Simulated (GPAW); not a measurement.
# Se on a S site in VS2 monolayer: the Se K absorption edge, part 3 of 3

What would an atomic-resolution core-loss or X-ray measurement see at and around this defect? System: Se on a S site in VS2 monolayer.

GPAW 26.7.0; X-ray absorption from dipole matrix elements to empty bands, plane-wave PAW PBE.

So far. Step 5 (Spectrum with XCH, Se atom 8): Main maxima below 22 eV (height): 2.0 eV (1.90) and 12.2 eV (1.37). A K edge sees empty p states; the first features are Se p mixed into the empty d states of the V neighbours, and the broad ones above probably into the cations' higher empty bands.

### 7. Spectrum with XCH, V atom 1

The holes are 8.4 Å apart. The excited electron is kept in the cell, where it fills the lowest empty states and screens the hole. After the field has converged, empty bands are computed with the density fixed and the dipole matrix elements are summed.

The absorber has 3 S at 2.34 Å, 2 S at 2.35 Å and 1 Se at 2.50 Å (distorted trigonal prismatic; 2.5 Å from the defect atom).

Contents of xas.py:

```python
import numpy as np
from ase import Atoms
from ase.parallel import parprint, paropen
from gpaw import GPAW, PW, FermiDirac, Mixer, MixerDif, setup_paths
from gpaw.test import gen
setup_paths.insert(0, '.')
gen('V', name='fch1s', xcname='PBE', corehole=(1, 0, 1), write_xml=True)
from gpaw.mpi import world
world.barrier()

atoms = Atoms('V7SeS13',
    cell=[[-7.925, 2.74530053, 0],
     [1.585, -8.23590159, 0],
     [0, 0, 12.57]],
    scaled_positions=[[0.0038373, 0.0029943, 0.4989285],
     [0.4285711, 0.1428568, 0.498878],
     [0.8573517, 0.2855906, 0.4990148],
     [0.2858374, 0.4289038, 0.4990162],
     [0.7134424, 0.5675913, 0.4989283],
     [0.1425244, 0.7140765, 0.4990152],
     [0.5684336, 0.8579854, 0.4989283],
     [0.7619049, 0.8095235, 0.6321709],
     [0.1913617, 0.9527079, 0.6174575],
     [0.6187196, 0.0957956, 0.6174573],
     [0.0485054, 0.2391211, 0.6175438],
     [0.4756317, 0.3800664, 0.6174578],
     [0.9049004, 0.5229221, 0.6175432],
     [0.3323073, 0.6665287, 0.6175436],
     [0.7619036, 0.8095239, 0.3856765],
     [0.1909185, 0.9521451, 0.3807996],
     [0.6192832, 0.0959162, 0.3808002],
     [0.0476639, 0.2386533, 0.3808808],
     [0.4755109, 0.3805093, 0.3808002],
     [0.9052745, 0.5237644, 0.3808813],
     [0.3327762, 0.6661536, 0.38088]],
    pbc=True)
atoms.calc = calc = GPAW(legacy_gpaw=True, mode=PW(400, force_complex_dtype=True), xc='PBE', setups={0: 'fch1s'},
    kpts={'size': (2, 2, 1), 'gamma': True}, occupations=FermiDirac(0.1),
    charge=-1, mixer=Mixer(0.05, 8, 50), maxiter=150,
    convergence={'density': 0.0001, 'eigenstates': 1e-6}, txt='scf.txt')
energy = atoms.get_potential_energy() + calc.get_reference_energy()
ef = calc.get_fermi_level()
out = dict(energy=energy, fermi=ef, forces=atoms.get_forces().tolist())
parprint(f'all-electron energy {energy:.4f} eV, Fermi level {ef:.4f} eV')
ev = np.array([[calc.get_eigenvalues(k, s) for k in range(len(calc.get_ibz_k_points()))] for s in range(calc.get_number_of_spins())])
out['homo'], out['lumo'], out['counts'] = ev[ev < ef].max(), ev[ev > ef].min(), sorted(set((ev < ef).sum((0, 2)).tolist()))
out['filled'] = (ev[:, 0] < ef).sum(1).tolist()

from ase.units import Ha
from gpaw.xas import dipole_matrix_elements
nb = int(calc.get_number_of_electrons() / 2) + 249
top, nb = nb, nb + 8 + nb // 12
nscf = calc.fixed_density(kpts={'size': (3, 3, 1), 'gamma': True}, nbands=nb,
    convergence={'bands': top, 'eigenstates': 1e-5}, maxiter=60, txt='nscf.txt')
cell = atoms.cell.array
ops = [cell.T @ U.T @ np.linalg.inv(cell.T) for U in nscf.wfs.kd.symmetry.op_scc]
E = np.arange(-6, 28, 0.1)
fwhm = np.interp(E, [4, 25], [1.01, 3.5])
Y, X, zero, highest = 0, 0, 1e9, 1e9
for spin in range(nscf.get_number_of_spins()):
    wfs = nscf.wfs
    A = dipole_matrix_elements(wfs.setups[0])
    eps = np.zeros((wfs.kd.nibzkpts, nb))
    d = np.zeros((3, A.shape[1], wfs.kd.nibzkpts, nb), complex)
    for kpt in wfs.kpt_u:
        if kpt.s == spin and 0 in kpt.P_ani:
            eps[kpt.k] = kpt.eps_n * Ha
            d[:, :, kpt.k] = (kpt.weight * wfs.nspins / 2) ** 0.5 * np.inner(A, kpt.P_ani[0])
    world.sum(eps)
    world.sum(d)
    T = np.einsum('amkn,bmkn->abkn', d, d.conj()).real
    T = sum(np.einsum('ai,ijkn,bj->abkn', R, T, R) for R in ops) / len(ops)
    empty = eps > ef
    zero, highest = min(zero, eps[empty].min()), min(highest, eps[:, top - 1].min())
    lines = [(eps, T, empty)] if spin == 0 else lines + [(eps, T, empty)]
for eps, T, empty in lines:
    f = np.einsum('aakn->akn', T).reshape(3, -1)
    x = eps.ravel() - zero
    w = np.interp(x, E, fwhm) / 2.35482
    g = np.exp(-0.5 * ((E[:, None] - x) / w) ** 2) / (w * (2 * np.pi) ** 0.5)
    Y = Y + (f * empty.ravel()) @ g.T
    X = X + (f * ~empty.ravel()) @ g.T
out.update(E=E.round(2).tolist(), xas=Y.tolist(), xes=X.tolist(), zero=zero, valid=highest - zero, nk=len(eps), nb=nb)
for i in range(0, len(E), 10):
    parprint(f'{E[i]:7.2f}', *(f'{v:10.3e}' for v in Y[:, i]))
import json
with paropen('out.json', 'w') as f:
    json.dump(out, f)
```

Command:

```bash
OMP_NUM_THREADS=1 mpirun -n 4 gpaw python xas.py
```

Numbers of over 12 decimals in the logs are rounded to 6 here.

Log:

```text
Input parameters:
  charge: -1
  convergence: {density: 0.0001,
                eigenstates: 1e-06}
  kpts: {gamma: True,
         size: (2, 2, 1)}
  maxiter: 150
  mixer: {backend: pulay,
          beta: 0.05,
          method: separate,
          nmaxold: 8,
          weight: 50}
  mode: {ecut: 400.0,
         force_complex_dtype: True,
         name: pw}
  occupations: {fixmagmom: False,
[...]
*d    :     0.291128
--------------------------------

Diagonalizing with gridspacing h=0.050

state   all-electron     PAW
-------------------------------
3s:      -3.293488    -3.293831
3p:      -2.319760    -2.320557
3d:      -0.708872    -0.709477
*f:                   -0.026477
-------------------------------
all-electron energy -382645.5806 eV, Fermi level -0.0723 eV
[...]
26.00  3.899e-07  4.060e-07  4.689e-07
  27.00  3.065e-07  3.247e-07  4.071e-07
[key lines of the parts left out:]
Converged after 23 iterations.
Dipole moment: (18.970023, -21.328347, 0.042146) |e|*Ang
Free energy:   -147.090908
Fermi level: -0.07233
```

Elapsed: 7.6 min, on 4 MPI ranks of Arm Neoverse V1, shared host; peak memory 0.78 GiB; 30 min of CPU time.

The V K spectrum, V atom 1, excited-electron core hole (neutral cell) (energy from the lowest empty level; intensity scaled to a mean of 1 over the first 20 eV):

```csv
E (eV),isotropic,ε ∥ x,ε ∥ y,ε ∥ z
-2.0,0.00,0.00,0.00,0.00
-1.4,0.00,0.00,0.00,0.00
-0.8,0.01,0.01,0.01,0.00
-0.2,0.04,0.06,0.05,0.00
0.4,0.05,0.07,0.07,0.00
1.0,0.12,0.16,0.19,0.00
1.6,0.33,0.46,0.50,0.03
2.2,0.34,0.44,0.44,0.13
2.8,0.19,0.18,0.16,0.22
3.4,0.06,0.03,0.03,0.14
4.0,0.01,0.00,0.00,0.03
4.6,0.01,0.02,0.02,0.00
5.2,0.13,0.20,0.19,0.01
5.8,0.53,0.81,0.77,0.02
6.4,0.85,1.28,1.21,0.07
7.0,0.80,1.08,1.02,0.29
7.6,0.98,1.04,0.98,0.91
8.2,1.43,1.38,1.32,1.60
8.8,1.67,1.57,1.55,1.88
9.4,1.78,1.69,1.73,1.93
10.0,1.95,1.93,2.00,1.92
10.6,2.08,2.16,2.22,1.84
11.2,2.01,2.11,2.16,1.76
11.8,1.78,1.83,1.86,1.63
12.4,1.56,1.56,1.56,1.57
13.0,1.48,1.41,1.40,1.63
13.6,1.47,1.36,1.32,1.72
14.2,1.40,1.25,1.20,1.74
14.8,1.25,1.07,1.01,1.65
15.4,1.07,0.91,0.85,1.43
16.0,0.94,0.85,0.80,1.17
16.6,0.91,0.92,0.88,0.94
17.2,0.97,1.07,1.03,0.81
17.8,1.08,1.24,1.20,0.79
18.4,1.19,1.37,1.33,0.88
19.0,1.29,1.44,1.38,1.04
19.6,1.36,1.46,1.39,1.22
20.2,1.42,1.47,1.40,1.40
20.8,1.50,1.50,1.44,1.56
21.4,1.59,1.57,1.53,1.67
22.0,1.66,1.64,1.62,1.72
22.6,1.69,1.68,1.69,1.70
```

Main maxima below 22 eV (height): 1.9 eV (0.36), 6.5 eV (0.86) and 10.7 eV (2.08). A K edge sees empty p states. The first eV above the zero hold little dipole weight, as the lowest empty bands are of d character; the main edge, of 4p character, rises through 0.6 near 6 eV above the zero.

The total-energy difference is 5484.35 eV. One term is added: -23.82 eV, since the hole is spin-paired here and a spin-polarised one costs that much less in the free atom (computed apart). The photon energy is then 5460.53 eV. The tabulated edge of the element is 5465 eV. The functional leaves an error of a few eV in such absolute values.

### 8. Spectrum with XCH, V atom 2

The holes are 8.4 Å apart. The excited electron is kept in the cell, where it fills the lowest empty states and screens the hole. After the field has converged, empty bands are computed with the density fixed and the dipole matrix elements are summed.

The absorber has 6 S at 2.36 Å (trigonal prismatic; 5.1 Å from the defect atom).

Changes to xas.py since step 7:

```diff
@@ -36,3 +36,3 @@
     pbc=True)
-atoms.calc = calc = GPAW(legacy_gpaw=True, mode=PW(400, force_complex_dtype=True), xc='PBE', setups={0: 'fch1s'},
+atoms.calc = calc = GPAW(legacy_gpaw=True, mode=PW(400, force_complex_dtype=True), xc='PBE', setups={1: 'fch1s'},
     kpts={'size': (2, 2, 1), 'gamma': True}, occupations=FermiDirac(0.1),
@@ -61,3 +61,3 @@
     wfs = nscf.wfs
-    A = dipole_matrix_elements(wfs.setups[0])
+    A = dipole_matrix_elements(wfs.setups[1])
     eps = np.zeros((wfs.kd.nibzkpts, nb))
@@ -65,5 +65,5 @@
     for kpt in wfs.kpt_u:
-        if kpt.s == spin and 0 in kpt.P_ani:
+        if kpt.s == spin and 1 in kpt.P_ani:
             eps[kpt.k] = kpt.eps_n * Ha
-            d[:, :, kpt.k] = (kpt.weight * wfs.nspins / 2) ** 0.5 * np.inner(A, kpt.P_ani[0])
+            d[:, :, kpt.k] = (kpt.weight * wfs.nspins / 2) ** 0.5 * np.inner(A, kpt.P_ani[1])
     world.sum(eps)
```

Log:

```text
Input parameters:
  charge: -1
  convergence: {density: 0.0001,
                eigenstates: 1e-06}
  kpts: {gamma: True,
         size: (2, 2, 1)}
  maxiter: 150
  mixer: {backend: pulay,
          beta: 0.05,
          method: separate,
          nmaxold: 8,
          weight: 50}
  mode: {ecut: 400.0,
         force_complex_dtype: True,
         name: pw}
  occupations: {fixmagmom: False,
[...]
*d    :     0.291128
--------------------------------

Diagonalizing with gridspacing h=0.050

state   all-electron     PAW
-------------------------------
3s:      -3.293488    -3.293831
3p:      -2.319760    -2.320557
3d:      -0.708872    -0.709477
*f:                   -0.026477
-------------------------------
all-electron energy -382645.5861 eV, Fermi level -0.0739 eV
[...]
26.00  3.981e-07  4.040e-07  5.172e-07
  27.00  3.092e-07  3.203e-07  4.579e-07
[key lines of the parts left out:]
Converged after 24 iterations.
Dipole moment: (18.918794, -21.339834, 0.034219) |e|*Ang
Free energy:   -147.094043
Fermi level: -0.07389
```

Wall time 7.7 min (4 MPI ranks); peak memory 0.76 GiB; 31 min of CPU time.

The V K spectrum, V atom 2, excited-electron core hole (neutral cell) (energy from the lowest empty level; intensity scaled to a mean of 1 over the first 20 eV):

```csv
E (eV),isotropic,ε ∥ x,ε ∥ z
-2.0,0.00,0.00,0.00
-1.5,0.00,0.00,0.00
-1.0,0.00,0.00,0.00
-0.5,0.02,0.02,0.00
0.0,0.04,0.06,0.00
0.5,0.04,0.05,0.00
1.0,0.11,0.16,0.00
1.5,0.30,0.45,0.02
2.0,0.38,0.52,0.10
2.5,0.28,0.31,0.21
3.0,0.14,0.10,0.20
3.5,0.05,0.02,0.10
4.0,0.01,0.00,0.03
4.5,0.01,0.01,0.00
5.0,0.06,0.09,0.00
5.5,0.29,0.43,0.00
6.0,0.66,0.99,0.02
6.5,0.83,1.21,0.07
7.0,0.77,1.01,0.29
7.5,0.92,0.99,0.79
8.0,1.32,1.29,1.39
8.5,1.62,1.55,1.76
9.0,1.73,1.66,1.89
9.5,1.85,1.79,1.98
10.0,2.02,2.03,2.02
10.5,2.14,2.23,1.96
11.0,2.10,2.23,1.83
11.5,1.91,2.01,1.69
12.0,1.68,1.73,1.58
12.5,1.52,1.50,1.57
13.0,1.46,1.38,1.62
13.5,1.44,1.32,1.67
14.0,1.40,1.25,1.69
14.5,1.30,1.13,1.66
15.0,1.17,0.97,1.56
15.5,1.04,0.85,1.40
16.0,0.94,0.82,1.19
16.5,0.91,0.88,0.99
17.0,0.94,1.00,0.84
17.5,1.01,1.14,0.75
18.0,1.10,1.28,0.76
18.5,1.19,1.37,0.83
19.0,1.26,1.41,0.96
19.5,1.32,1.42,1.12
20.0,1.39,1.43,1.29
20.5,1.46,1.46,1.46
21.0,1.55,1.53,1.60
21.5,1.64,1.62,1.69
22.0,1.72,1.71,1.74
22.5,1.77,1.78,1.75
23.0,1.79,1.81,1.75
```

Main maxima below 22 eV (height): 1.9 eV (0.38), 6.5 eV (0.83) and 10.6 eV (2.14). 

The total-energy difference is 5484.35 eV. With the free-atom term of -23.82 eV for this edge, the photon energy is 5460.53 eV.

### 9. The sites side by side

```csv
atom,surroundings,onset shift (eV),energy of the highest intensity below 22 eV
1,"3 S at 2.34 Å, 2 S at 2.35 Å and 1 Se at 2.50 Å (distorted trigonal prismatic; 2.5 Å from the defect atom)",+0.00,10.7
2,6 S at 2.36 Å (trigonal prismatic; 5.1 Å from the defect atom),-0.00,10.6
```

On one energy scale, from the first site's zero:

```csv
E (eV),atom 1,atom 2
-2.0,0.00,0.00
-1.0,0.00,0.00
0.0,0.05,0.04
1.0,0.12,0.11
2.0,0.36,0.38
3.0,0.14,0.14
4.0,0.01,0.01
5.0,0.06,0.06
6.0,0.68,0.67
7.0,0.80,0.77
8.0,1.29,1.33
9.0,1.70,1.74
10.0,1.95,2.03
11.0,2.06,2.09
12.0,1.69,1.68
13.0,1.48,1.46
14.0,1.43,1.40
15.0,1.18,1.17
16.0,0.94,0.94
17.0,0.94,0.94
18.0,1.12,1.10
19.0,1.29,1.26
20.0,1.40,1.39
21.0,1.53,1.55
22.0,1.66,1.72
23.0,1.69,1.79
```

### 10. Summary of results

```
absorber and edge             : Se K, atom 8 of the ground-state input (counted from 1)
surroundings                  : 3 V at 2.50 Å (pyramidal; the defect atom itself)
highest intensity below 22 eV : 2.0 eV above the zero, height 1.90
```

In words: The Se K edge of atom 8, with 3 V at 2.50 Å (pyramidal; the defect atom itself), has its highest intensity of the first 22 eV at 2.0 eV above the zero, 1.9 times the mean level of the first 20 eV (Gaussian full width 2.33 eV up to 4 eV, rising linearly to 3.5 eV at 25 eV). The V K spectra of the 2 sites differ in shape by up to 2 % r.m.s. after the best shift, and their zeros spread over 0.00 eV. At the Se K edge of atom 8 polarisation matters most near 1.4 eV, where the curves differ by 0.9 on this scale. The run has no spin polarisation, although V can carry a moment. The script folds with a Gaussian, whereas the core hole's own line is a Lorentzian, so the onset is too steep and the first peak too high. The cell shows no gap over 0.35 eV; the host's own band filling, the defect's levels or the functional may be the cause. Some eV above the zero the states pass the vacuum level, and features normal to the sheet may then be states of the box. In so small a cell the defects form an ordered array, and no site is far from one.

[Banner, clock and machine lines of the logs are left out without a mark of their own.]

[Logs are printed without paths, hosts, clocks, repeated set-up lines and the standing remarks that a program may print on its own settings, such as how far it seeks lower states.]

[Hosts, paths, dates, database ids (printed as entryN), source tags and the programs' standing remarks are cut or masked in the printed files.]

[Lists of maxima count a maximum above −3 eV only where it reaches 4 % of the highest in the window and stands out from its surroundings by 2 % of it (1.5 % where it reaches 55 %); shoulders and weaker maxima are passed over, and of the rest the first, up to two pre-edge ones and the few strongest are named.]
